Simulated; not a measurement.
**Pulling apart: 1-atom Pb bridge, between Pb (111) faces with pyramids**

Wanted: the geometry, energy and conductance at each step of a pull.

Method: DFT PBE, plane waves, PAW; relaxation of a junction, electrodes held but for their tips, in the first sound run; inputs show where later runs differ.

### 1. The starting structure

The cell holds 63 atoms: 63 Pb. Cell: a = 10.670 Å, b = 10.670 Å, c = 32.132 Å, α = 90.0°, β = 90.0°, γ = 60.0°. Electrodes: Pb (111) 3x3 face with a four-atom pyramid; the apex atoms were set 6.402 Å apart. Regions: lower lead, 31 atoms (31 Pb); bridge, 1 atom (1 Pb); upper lead, 31 atoms (31 Pb). The structure is stacked along c, and the current runs across the ab planes.

### 2. Relaxation of the scattering region, displacement 0 Å

The bridge and the electrodes' tips relax, while 54 atoms stay at the lead's spacing, so that the ends still repeat as a lead.

Input file input.yaml:

```yaml
crystal:
  lattice:
    - [10.6702413281, 0.0, 0.0]
    - [5.3351206641, 9.2407000546, 0.0]
    - [0.0, 0.0, 32.1322214235]
  atoms:
    - { symbol: Pb, position: [0.722222222, 0.722222222, 0.0] }
    - { symbol: Pb, position: [0.722222222, 0.055555556, 0.0] }
    - { symbol: Pb, position: [0.722222222, 0.388888889, 0.0] }
    - { symbol: Pb, position: [0.055555556, 0.722222222, 0.0] }
    - { symbol: Pb, position: [0.055555556, 0.055555556, 0.0] }
    - { symbol: Pb, position: [0.055555556, 0.388888889, 0.0] }
    - { symbol: Pb, position: [0.388888889, 0.722222222, 0.0] }
    - { symbol: Pb, position: [0.388888889, 0.055555556, 0.0] }
    - { symbol: Pb, position: [0.388888889, 0.388888889, 0.0] }
    - { symbol: Pb, position: [0.833333333, 0.833333333, 0.090378807] }
    - { symbol: Pb, position: [0.833333333, 0.166666667, 0.090378807] }
    - { symbol: Pb, position: [0.833333333, 0.5, 0.090378807] }
    - { symbol: Pb, position: [0.166666667, 0.833333333, 0.090378807] }
    - { symbol: Pb, position: [0.166666667, 0.166666667, 0.090378807] }
    - { symbol: Pb, position: [0.166666667, 0.5, 0.090378807] }
    - { symbol: Pb, position: [0.5, 0.833333333, 0.090378807] }
    - { symbol: Pb, position: [0.5, 0.166666667, 0.090378807] }
    - { symbol: Pb, position: [0.5, 0.5, 0.090378807] }
    - { symbol: Pb, position: [0.944444444, 0.944444444, 0.180757615] }
    - { symbol: Pb, position: [0.944444444, 0.277777778, 0.180757615] }
    - { symbol: Pb, position: [0.944444444, 0.611111111, 0.180757615] }
    - { symbol: Pb, position: [0.277777778, 0.944444444, 0.180757615] }
    - { symbol: Pb, position: [0.277777778, 0.277777778, 0.180757615] }
    - { symbol: Pb, position: [0.277777778, 0.611111111, 0.180757615] }
    - { symbol: Pb, position: [0.611111111, 0.944444444, 0.180757615] }
    - { symbol: Pb, position: [0.611111111, 0.277777778, 0.180757615] }
    - { symbol: Pb, position: [0.611111111, 0.611111111, 0.180757615] }
    - { symbol: Pb, position: [0.388888889, 0.388888889, 0.271136422] }
    - { symbol: Pb, position: [0.722222222, 0.388888889, 0.271136422] }
    - { symbol: Pb, position: [0.388888889, 0.722222222, 0.271136422] }
    - { symbol: Pb, position: [0.5, 0.5, 0.355188713] }
    - { symbol: Pb, position: [0.509371859, 0.5, 0.454810596] }
    - { symbol: Pb, position: [0.5, 0.5, 0.554432479] }
    - { symbol: Pb, position: [0.611111111, 0.611111111, 0.63848477] }
    - { symbol: Pb, position: [0.277777778, 0.611111111, 0.63848477] }
    - { symbol: Pb, position: [0.611111111, 0.277777778, 0.63848477] }
    - { symbol: Pb, position: [0.388888889, 0.388888889, 0.728863578] }
    - { symbol: Pb, position: [0.388888889, 0.722222222, 0.728863578] }
    - { symbol: Pb, position: [0.388888889, 0.055555556, 0.728863578] }
    - { symbol: Pb, position: [0.722222222, 0.388888889, 0.728863578] }
    - { symbol: Pb, position: [0.722222222, 0.722222222, 0.728863578] }
    - { symbol: Pb, position: [0.722222222, 0.055555556, 0.728863578] }
    - { symbol: Pb, position: [0.055555556, 0.388888889, 0.728863578] }
    - { symbol: Pb, position: [0.055555556, 0.722222222, 0.728863578] }
    - { symbol: Pb, position: [0.055555556, 0.055555556, 0.728863578] }
    - { symbol: Pb, position: [0.5, 0.5, 0.819242385] }
    - { symbol: Pb, position: [0.5, 0.833333333, 0.819242385] }
    - { symbol: Pb, position: [0.5, 0.166666667, 0.819242385] }
    - { symbol: Pb, position: [0.833333333, 0.5, 0.819242385] }
    - { symbol: Pb, position: [0.833333333, 0.833333333, 0.819242385] }
    - { symbol: Pb, position: [0.833333333, 0.166666667, 0.819242385] }
    - { symbol: Pb, position: [0.166666667, 0.5, 0.819242385] }
    - { symbol: Pb, position: [0.166666667, 0.833333333, 0.819242385] }
    - { symbol: Pb, position: [0.166666667, 0.166666667, 0.819242385] }
    - { symbol: Pb, position: [0.611111111, 0.611111111, 0.909621193] }
    - { symbol: Pb, position: [0.611111111, 0.944444444, 0.909621193] }
    - { symbol: Pb, position: [0.611111111, 0.277777778, 0.909621193] }
    - { symbol: Pb, position: [0.944444444, 0.611111111, 0.909621193] }
    - { symbol: Pb, position: [0.944444444, 0.944444444, 0.909621193] }
    - { symbol: Pb, position: [0.944444444, 0.277777778, 0.909621193] }
    - { symbol: Pb, position: [0.277777778, 0.611111111, 0.909621193] }
    - { symbol: Pb, position: [0.277777778, 0.944444444, 0.909621193] }
    - { symbol: Pb, position: [0.277777778, 0.277777778, 0.909621193] }
kpoints:
  mp_grid: { grid: [2, 2, 1] }
scf:
  occupations: { method: fermi_dirac, width: 0.1 }
hamiltonian:
  xc: pbe
relax:
  constraints:
    - { sites: [0, 1, 2, 3, 4, 5, 6, 7, 8, 9, 10, 11, 12, 13, 14, 15, 16, 17, 18, 19, 20, 21, 22, 23, 24, 25, 26, 36, 37, 38, 39, 40, 41, 42, 43, 44, 45, 46, 47, 48, 49, 50, 51, 52, 53, 54, 55, 56, 57, 58, 59, 60, 61, 62] }
  f_tol: 0.05
  max_steps: 45
```

On the command line:

```console
$ dft run input.yaml --threads 16 --pin off --max-ram 61440MiB --backend cuda --events-out ev --progress --plain --runs-dir out --max-vram 78GiB
```

Numbers of over 12 decimals in the logs are rounded to 6 here.

Output:

```text
Engine: dft, aarch64-unknown-linux-gnu
Pseudopotentials: kind: paw
Pseudopotential: Pb, paw, valence charge 14, recommended cutoff 420 eV (normal), Pb.paw
Functional definition: PBE
  parameter kappa = 0.804
  parameter beta = 0.066725
  exchange = pbe_x(kappa = kappa, mu = beta*pi^2/3)
  correlation = pbe_c(beta = beta)
[...]
Crystal: 63 atoms, lattice volume = 3168.253 Å³
Basis set: ecut = 420 eV, 61925 PW (Γ), exchange–correlation on 144×144×432 points (8 copies of the dense FFT grid, shifted against one another)
Bands: 530, of which v1, the nominal top of the filled ones, is band 441 counted from 1 (440 counted from 0)
Symmetry: 2 space group operations
Space group: C2 (ITA 5), of the structure as read, at distance tolerance 1.5e-4 Å
k-points: 3 of 4
Non-local potential: Pb, projectors of the file, l = 0: 2, l = 1: 2, l = 2: 2, l = 3: 2
PAW form: soft (Blöchl's): semilocal exchange-correlation on the pseudo side does not see the compensation charge
PAW one-centre angular grid: Pb, 590 points (default); XC on 64 Gauss nodes
Initial density: superposition of atomic densities (neutral atoms: chi_scale 0, normalization atom), corrected by the library's trained network
Initial wavefunctions: pseudopotential atomic-orbital guess
[...]
Functional: x = pbe(κ = 0.804, μ = 0.219515), c = pbe(β = 0.066725)
SCF iter   1: F=—  HF=-750096.067119 eV  |F-HF|=—  |Δ(HF+E_count)|=         —  Δρ=3.16e-3  dr2=1.69e1  ethr=1.77e-3  ⟨swp⟩=7.7  Hψ=6534  notcnv=0  defer=14
preconditioner: auto → LDOS  [metal: Δε(μ)=0.037 eV  Ē_g=15.502 eV  σ=0.100 eV  W_gap=0.09  n_scr=574 (ndim 8)  ℏωp=19.6 eV  f_vac=0.320  D(μ)=37.80/eV (n_scr^D=176)  β→1.0]
SCF iter   2: F=—  HF=-750095.676374 eV  |F-HF|=—  |Δ(HF+E_count)|=   3.91e-1  Δρ=9.49e-4  dr2=5.30e-1  ethr=1.77e-3  ⟨swp⟩=1.3  Hψ=1831  notcnv=0  defer=18
[...]
SCF iter   6: F=-750095.674383 eV  HF=-750095.674387 eV  |F-HF|=4.12e-6  |Δ(HF+E_count)|=   6.66e-6  Δρ=1.16e-5  dr2=7.26e-6  ethr=7.09e-9  ⟨swp⟩=4.0  Hψ=4623  notcnv=0
SCF 1 converged in 6 iterations: F = -750095.674383 eV  dr2 = 7.26e-6
  greatest PAW one-centre occupation: 0.979 electrons in one spin orbital (limit 2), on the Pb atom at site 31 (counted from 0), in its partial waves of l = 2
relax step   1: F+E_penalty+E_count = -750095.67438323 eV  Δ(F+E_penalty+E_count) = +0.000e0 eV  max|allowed force component| = 6.292e-1 eV/Å  Δτ_max = 0.0000 Å  (6 SCF iters, dr2 threshold 6.25e-5 eV, accepted)
[...]
iter 1 solved again at ethr=4.11e-5 eV; its pass at ethr=3.10e-3 eV (dr2=3.62e-1 eV) is discarded
SCF iter   1: F=—  HF=-750096.053496 eV  |F-HF|=—  |Δ(HF+E_count)|=         —  Δρ=1.12e-3  dr2=3.67e-1  ethr=4.11e-5  ⟨swp⟩=1.0  Hψ=5367  notcnv=0  defer=34
preconditioner: auto → LDOS  [metal: Δε(μ)=0.069 eV  Ē_g=15.535 eV  σ=0.100 eV  W_gap=0.17  n_scr=574 (ndim 8)  ℏωp=19.6 eV  f_vac=0.324  D(μ)=44.89/eV (n_scr^D=226)  β→1.0]
SCF iter   2: F=—  HF=-750096.022496 eV  |F-HF|=—  |Δ(HF+E_count)|=   3.10e-2  Δρ=2.55e-4  dr2=6.98e-3  ethr=4.11e-5  ⟨swp⟩=2.0  Hψ=1723  notcnv=0  defer=34
[...]
SCF iter   5: F=-750096.024254 eV  HF=-750096.024262 eV  |F-HF|=8.41e-6  |Δ(HF+E_count)|=   1.45e-5  Δρ=1.78e-5  dr2=1.40e-5  ethr=2.81e-9  ⟨swp⟩=3.0  Hψ=6169  notcnv=0
SCF 2 converged in 5 iterations: F = -750096.024254 eV  dr2 = 1.40e-5
relax step   2: F+E_penalty+E_count = -750096.02425365 eV  Δ(F+E_penalty+E_count) = -3.499e-1 eV  max|allowed force component| = 1.464e-1 eV/Å  Δτ_max = 0.1393 Å  (5 SCF iters, dr2 threshold 2.47e-5 eV, accepted)
[...]
SCF iter   1: F=—  HF=-750096.038774 eV  |F-HF|=—  |Δ(HF+E_count)|=         —  Δρ=4.04e-4  dr2=3.37e-2  ethr=5.63e-5  ⟨swp⟩=5.0  Hψ=3932  notcnv=0  defer=39
[...]
SCF iter   7: F=-750096.039939 eV  HF=-750096.039939 eV  |F-HF|=4.07e-9  |Δ(HF+E_count)|=  8.15e-10  Δρ=4.26e-7  dr2=1.13e-8  ethr=1.13e-11  ⟨swp⟩=5.0  Hψ=5598  notcnv=0
SCF 3 converged in 7 iterations: F = -750096.039939 eV  dr2 = 1.13e-8
relax step   3: F+E_penalty+E_count = -750096.03993865 eV  Δ(F+E_penalty+E_count) = -1.568e-2 eV  max|allowed force component| = 6.949e-2 eV/Å  Δτ_max = 0.0493 Å  (7 SCF iters, accepted)
[...]
SCF 4 converged in 5 iterations: F = -750096.042420 eV  dr2 = 5.50e-8
relax step   4: F+E_penalty+E_count = -750096.04242028 eV  Δ(F+E_penalty+E_count) = -2.482e-3 eV  max|allowed force component| = 1.604e-2 eV/Å  Δτ_max = 0.0116 Å  (5 SCF iters, accepted)
SCF converged after 5 iterations
[...]
- { symbol: Pb, position: [0.722222222, 0.388888889, -2.1428570624275927e-10] }
    - { symbol: Pb, position: [0.055556, 0.722222, -2.1428570624275927e-10] }
    - { symbol: Pb, position: [0.055556, 0.055556, -2.1428570624275927e-10] }
    - { symbol: Pb, position: [0.055556, 0.388889, -2.1428570624275927e-10] }
    - { symbol: Pb, position: [0.388888889, 0.722222222, -2.1428570624275927e-10] }
    - { symbol: Pb, position: [0.388889, 0.055556, -2.1428570624275927e-10] }
    - { symbol: Pb, position: [0.388889, 0.388888889, -2.1428570624275927e-10] }
    - { symbol: Pb, position: [0.833333, 0.833333, 0.090379] }
    - { symbol: Pb, position: [0.833333333, 0.166666667, 0.090379] }
    - { symbol: Pb, position: [0.833333, 0.5, 0.090379] }
    - { symbol: Pb, position: [0.166667, 0.833333333, 0.090379] }
    - { symbol: Pb, position: [0.166667, 0.166666667, 0.090379] }
    - { symbol: Pb, position: [0.166667, 0.5, 0.090379] }
    - { symbol: Pb, position: [0.5, 0.833333, 0.090379] }
    - { symbol: Pb, position: [0.500000, 0.166667, 0.090379] }
    - { symbol: Pb, position: [0.500000, 0.5, 0.090379] }
    - { symbol: Pb, position: [0.9444444445, 0.944444444, 0.180758] }
    - { symbol: Pb, position: [0.944444, 0.277778, 0.180758] }
    - { symbol: Pb, position: [0.9444444445, 0.611111111, 0.180758] }
    - { symbol: Pb, position: [0.277778, 0.944444444, 0.180758] }
    - { symbol: Pb, position: [0.277777778, 0.277777778, 0.180758] }
    - { symbol: Pb, position: [0.277777778, 0.611111111, 0.180758] }
    - { symbol: Pb, position: [0.611111, 0.944444444, 0.180758] }
    - { symbol: Pb, position: [0.611111111, 0.277778, 0.180758] }
    - { symbol: Pb, position: [0.611111, 0.611111111, 0.180758] }
    - { symbol: Pb, position: [0.397022, 0.396748, 0.268101] }
    - { symbol: Pb, position: [0.706217, 0.397011, 0.268209] }
    - { symbol: Pb, position: [0.397148, 0.706217, 0.268155] }
    - { symbol: Pb, position: [0.499303, 0.500009, 0.353280] }
    - { symbol: Pb, position: [0.501702, 0.500000, 0.454811] }
    - { symbol: Pb, position: [0.499313, 0.499991, 0.556341] }
    - { symbol: Pb, position: [0.603228, 0.602989, 0.641412] }
    - { symbol: Pb, position: [0.293771, 0.603252, 0.641520] }
    - { symbol: Pb, position: [0.603365, 0.293783, 0.641466] }
    - { symbol: Pb, position: [0.388889, 0.388888889, 0.728864] }
    - { symbol: Pb, position: [0.388888889, 0.722222222, 0.728864] }
    - { symbol: Pb, position: [0.388889, 0.055556, 0.728864] }
    - { symbol: Pb, position: [0.722222222, 0.388888889, 0.728864] }
    - { symbol: Pb, position: [0.722222, 0.722222, 0.728864] }
    - { symbol: Pb, position: [0.722222, 0.055556, 0.728864] }
[...]
- { symbol: Pb, position: [0.166667, 0.5, 0.819242] }
    - { symbol: Pb, position: [0.166667, 0.833333333, 0.819242] }
    - { symbol: Pb, position: [0.166667, 0.166666667, 0.819242] }
    - { symbol: Pb, position: [0.611111, 0.611111111, 0.909621] }
    - { symbol: Pb, position: [0.611111, 0.944444444, 0.909621] }
    - { symbol: Pb, position: [0.611111111, 0.277778, 0.909621] }
    - { symbol: Pb, position: [0.9444444445, 0.611111111, 0.909621] }
    - { symbol: Pb, position: [0.9444444445, 0.944444444, 0.909621] }
    - { symbol: Pb, position: [0.944444, 0.277778, 0.909621] }
    - { symbol: Pb, position: [0.277777778, 0.611111111, 0.909621] }
    - { symbol: Pb, position: [0.277778, 0.944444444, 0.909621] }
    - { symbol: Pb, position: [0.277777778, 0.277777778, 0.909621] }
```

The job ended after 5.9 s (1 × NVIDIA GB200 with 16 threads of Arm Neoverse V2, shared host; peak memory 1.9 GiB; 16 s of CPU time).

The steps of the relaxation:

```csv
step,energy less that of the first step (eV),largest force component (eV/Å)
1,0.0000,0.6292
2,-0.3499,0.1464
3,-0.3656,0.0695
4,-0.3680,0.0160
```

Forces are held to the 2 operations that the run works with; a distortion that breaks them can't arise in this run.

The atoms that moved most (Å):

```csv
atom,dx,dy,dz,length
Pb35,0.129,-0.073,0.098,0.177
Pb28,0.129,0.073,-0.098,0.177
Pb36,0.003,0.148,0.096,0.176
Pb30,0.003,-0.148,-0.096,0.176
Pb34,-0.127,-0.075,0.094,0.175
Pb29,-0.127,0.075,-0.094,0.175
Pb32,-0.082,0.000,0.000,0.082
Pb33,-0.007,0.000,0.061,0.062
```

This step gave:

```
energy at zero smearing : -750095.3093 eV
```

The largest force component on a free atom ends at 0.016 eV/Å, under the limit of 0.05. The apex atoms end 6.52 Å apart, and their nearest bridge atoms lie at 3.26 Å (Pb–Pb) and 3.26 Å (Pb–Pb).

(Continued in part 2 of 7.)

[Logs are printed without paths, hosts, clocks, repeated set-up lines and the standing remarks that a program may print on its own settings, such as how far it seeks lower states.]

[Hosts, paths, dates, database ids (printed as entryN), source tags and the programs' standing remarks are cut or masked in the printed files.]
